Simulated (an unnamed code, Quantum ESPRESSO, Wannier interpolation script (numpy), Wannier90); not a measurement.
# free-standing triangular Ni monolayer, spacing 2.356 A: anisotropy of the anomalous Hall effect, part 2 of 2

Aim: see how the Hall vector of free-standing triangular Ni monolayer, spacing 2.356 A follows the direction of the moments.

unnamed code; PBE, plane waves, spinors with spin–orbit coupling; Wannier interpolation.

So far. Step 4 (Sums over the zone): On the meshes from coarse to fine the spin Hall component z:xy at 200 K reads 0.188, 0.199 and 0.194 (hbar/e) e²/h. The last step changes it by about 2 %, so at the Fermi energy the sum has settled for this model. Step 5 (Self-consistent run, the unnamed code): The run ends ferromagnetic, in the typed pattern.

## Step 6: Overlaps and projections

Level of this step: PBE plane-wave DFT on spinors with spin-orbit coupling, norm-conserving fully relativistic potentials; Wannier functions (unnamed code).

The Wannier step is made anew for this run.

Trial orbitals: Ni 4s, Ni 4p and Ni 3d (18 spinor functions). The windows are counted from the Fermi energy of the run before: outer to 38.0 eV above it, frozen to 3.0 eV.

Contents of input.yaml:

```yaml
crystal:
  lattice:
    - [2.356, 0.0, 0.0]
    - [-1.178, 2.040356, 0.0]
    - [0.0, 0.0, 14.0]
  atoms:
    - { symbol: Ni, position: [0.0, 0.0, 0.5], spin: 1.0, spin_axis: [1.0, 0.0, 0.0] }
kpoints:
  mp_grid: { grid: [10, 10, 1] }
scf:
  occupations: { method: fermi_dirac, width: 0.05 }
  n_extra_bands: 10
  max_iter: 120
hamiltonian:
  xc: pbe
  pseudopotentials: { kind: nc_fr }
magnetization:
  noncollinear: true
  spin_orbit: true
basis:
  ecutwfc: 1070.0
checkpoint:
  read: ck
  post_process_only: true
output:
  wannier:
    kmesh: [7, 7, 1]
    projections:
      - { species: Ni, l: s, shell: 4 }
      - { species: Ni, l: p, shell: 4 }
      - { species: Ni, l: d, shell: 3 }
    seedname: w
    disentanglement: { window: [-7.79, 36.49], frozen_window: [-7.79, 1.49] }
```

Started as:

```
> dft run input.yaml --threads 2 --pin off --max-ram 6144MiB --backend cpu --events-out ev --progress --plain --runs-dir out
```

Numbers of over 12 decimals in the logs are rounded to 6 here.

Log:

```text
[...]
Ni: the file doesn't list 4p, so it is added from the neutral free atom
[...]
Crystal: 1 atoms, lattice volume = 67.299 Å³
Basis set: ecut = 1070 eV, 5367 PW (Γ)
Bands: 28, of which v1, the nominal top of the filled ones, is band 18 counted from 1 (17 counted from 0)
Symmetry: 4 space group operations + 4 with time reversal
[...]
k-points: 31 of 100
[...]
--- Band table (eV; the first three rows and the last of 31) ---
  k-point 0: bands = [... 14 lower, -2.8827, -2.8807, -2.3121, -2.3096, -1.0369, -1.0342, -0.8643, -0.7208, ... 6 higher]
  k-point 1: bands = [... 14 lower, -2.9546, -2.7802, -2.6898, -2.3475, -1.8145, -1.0731, -0.0117, 0.1421, ... 6 higher]
  k-point 2: bands = [... 14 lower, -2.9717, -2.6679, -2.4874, -2.4133, -2.2077, -1.1719, 1.4585, 1.5810, ... 6 higher]
  k-point 30: bands = [... 14 lower, -2.8993, -2.2584, -1.9175, -1.7478, 1.5175, 1.7803, 7.0739, 7.0841, ... 6 higher]
[key lines of the parts left out:]
Magnetization: |M| = 0.7235 μB,  M = (+0.7235, -0.0000, -0.0000) μB
Free energy (F): -4563.918757 eV
Fermi energy:    -1.509021 eV
```

The job ended after 2.3 min (2 threads of Arm Neoverse V2, shared host; peak memory 1.3 GiB).

The run wrote the overlaps, projections and energies for the next step.

## Step 7: Sums over the zone

The script again builds its own model from the overlaps and sums it.

Contents of berry.in:

```
seed = w
model = projections
fermi_energy = -1.50902
temperature = 200
threads = 2
electrons = 10
moments = 0.773 0.000 0.000
meshes = 77 77 1  168 168 1  259 259 1
reduce_mesh = true
outer_window = -7.79 36.30
frozen_window = -7.79 1.49
subspace_iterations = 15
spread_steps = 150
start = atomic
l_leaves_out = 2  # p shells of the metals
broadening = 0.2
plane = -0.5 -0.5 -0.0  1 0 0  0 1 0
plane_points = 61
node_window = 0.2
node_mesh = 14
tight_binding_limit = true
bands_file = bands.tsv
path = 0 0 0  0.49999999 1.82e-08 0  0.33333332 0.33333336 0  0 0 0
check_window = 1.5
```

Started as:

```
> python berry.py berry.in
```

Log:

```text
Wannier interpolation of Berry-phase quantities

 bands 94, functions 18, k-points 49 (7 7 1), neighbours 8
 states in the outer window: 60 to 85; frozen: 10 to 14
 subspace: Omega_I = 11.8402 A^2 after 15 iterations; least singular value of the projections 7.72e-02; spread descent 150 steps; share on the trial orbitals 0.9542
 total spread 15.8852 A^2
   n      centre (A)                     spread (A^2)
   1    0.4573   -0.2555    7.4539     1.2693
   2    0.4857    0.2881    6.6341     1.2847
   3    0.0506   -0.1215    6.1939     1.1905
   4    0.0191    0.0766    7.8137     1.1862
   5   -0.5279   -0.2010    7.3402     1.2859
   6   -0.5327    0.2271    6.6825     1.2885
[...]
sums are averaged over 8 operations of the point group (4 with time reversal)
 Fermi level of the model for 10 electrons at 200 K: -1.4931 eV (+16 meV from the typed one)

 bands on the path within 1.5 eV of the Fermi level: miss against the run's own, r.m.s. 26.1 meV, largest 214 meV (542 levels)
 model ready after 5 s

 anomalous Hall conductivity at the Fermi level (S/cm)
   mesh            T = 0: yz          zx          xy    |  T: yz          zx          xy       seconds   points summed
   77   77    1          2.4         0.0         0.0  |         2.3         0.0         0.0       1.4      5929
  168  168    1          2.4         0.0         0.0  |         2.4         0.0         0.0       1.7      7693
  259  259    1          2.4         0.0         0.0  |         2.4         0.0         0.0       3.9     17689
 mesh 77 77 1: spin Hall z:xy x:yz y:zx     517.7       1.5      14.8; orbital     636.9    -227.5    -104.6; Nernst   0.004   0.000   0.000
 mesh 168 168 1: spin Hall z:xy x:yz y:zx     484.1       1.5      17.1; orbital     635.4    -227.6     -98.6; Nernst   0.004   0.000   0.000
 mesh 259 259 1: spin Hall z:xy x:yz y:zx     492.7       1.5      16.9; orbital     635.4    -227.5     -98.7; Nernst   0.004   0.000   0.000
 without the off-diagonal position elements, mesh 168 168 1, at T:         0.8         0.0         0.0
 largest part removed by the averaging on the shifted mesh 77 77 1 (noise of model and mesh): ahc 5, shc 143, ohc 200

 at the Fermi level, T = 200 K: states below 10.000, density of states 1.834 /eV a cell
 anomalous Nernst conductivity yz zx xy (A/(m K)):     0.004     0.000     0.000
 plasma energies xx yy zz (eV):    3.768    3.629    0.000
 spin moment of the model (muB):    0.811    0.000    0.000
 orbital moment about the atoms (muB):   0.1315   0.0000   0.0000
 spin Hall conductivity ((hbar/e) S/cm); rows current, columns field
   x         0.0        0.0        0.0
             0.0        0.0        1.5
             0.0       -2.4        0.0
   y         0.0        0.0       -1.5
             0.0        0.0        0.0
            16.9        0.0        0.0
   z         0.0      492.7        0.0
          -275.7        0.0        0.0
             0.0        0.0        0.0
 orbital (atom-centred) Hall conductivity ((hbar/e) S/cm); rows current, columns field
   x         0.0        0.0        0.0
             0.0        0.0     -227.5
             0.0      124.0        0.0
   y         0.0        0.0      227.2
             0.0        0.0        0.0
           -98.7        0.0        0.0
   z         0.0      635.4        0.0
          -495.1        0.0        0.0
             0.0        0.0        0.0
[...]
curvature map on 61 x 61 points: largest |Omega| x y z (A^2)        0.4        0.3       20.0

 touching points of neighbouring bands within 0.2 eV: 1 found (0 s; the search isn't exhaustive)
    k (fractional)              lower band  E-EF (eV)  Chern number
   0.3618  -0.1802   0.0000       10       0.007 line or unresolved

 done after 14 s
```

The job ended after 14 s (2 threads; peak memory 0.31 GiB; 23 s of CPU time).

The model follows the run's bands within 1.5 eV of the Fermi energy to 26 meV r.m.s. and 214 meV at worst, inside the 50 and 400 meV that were set as limits.

The magnetic point group allows no Hall current in the plane, so the Hall and Nernst sums vanish at every filling.

## Step 8: Trends

```tsv
run	Hall conductance, xy (e²/h)	miss along the path near the Fermi energy, r.m.s. (eV)	core-minutes
spin along (0.00, 0.00, 1.00)	-0.203	0.0251	-
spin along (1.00, 0.00, 0.00)	0	0.0261	6.5
```

## Step 9: Outcome

| Quantity | Value |
| --- | --- |
| Hall conductance, xy, spin along (0.00, 0.00, 1.00) | -0.203 e²/h |
| Hall conductance, xy, spin along (1.00, 0.00, 0.00) | 0 e²/h |

What this shows: The sheet's Hall conductance is -0.203 e²/h with the spin along the normal and 0 e²/h with it in the plane, where the symmetry of this direction forbids it at every filling. In doubt for spin along (0.00, 0.00, 1.00): the spin Hall value (on the coarsest mesh the averaging over the point group removed a part that isn't small against it). The key l_leaves_out is set in some of the runs alone, so the orbital Hall values in their logs rest on different operators. The free energy is lowest for spin along (1.00, 0.00, 0.00), by 0.63 meV a cell; on these meshes that difference is a rough guide at best. Only the intrinsic part is computed; wherever there are carriers, scattering adds side-jump and skew parts of either sign. The typed magnetic state was kept; it was not shown to be the lowest, and a real sample may order otherwise. The atoms were not relaxed.

[Logs and program files are shortened in this print: banners, set-up blocks, solver, clock and traceback lines can be left out without a mark of their own.]

[Logs are printed without paths, hosts, clocks, repeated set-up lines and the standing remarks that a program may print on its own settings, such as how far it seeks lower states.]

[Hosts, paths, dates, database ids (printed as entryN), source tags and the programs' standing remarks are cut or masked in the printed files.]

[Where a cell is said to come from a database of computed structures, the database is the Materials Project.]

[Lattice constants of own cells that a recipe calls measured were typed without a cited source.]

[This study's Quantum ESPRESSO runs used version 7.5.]
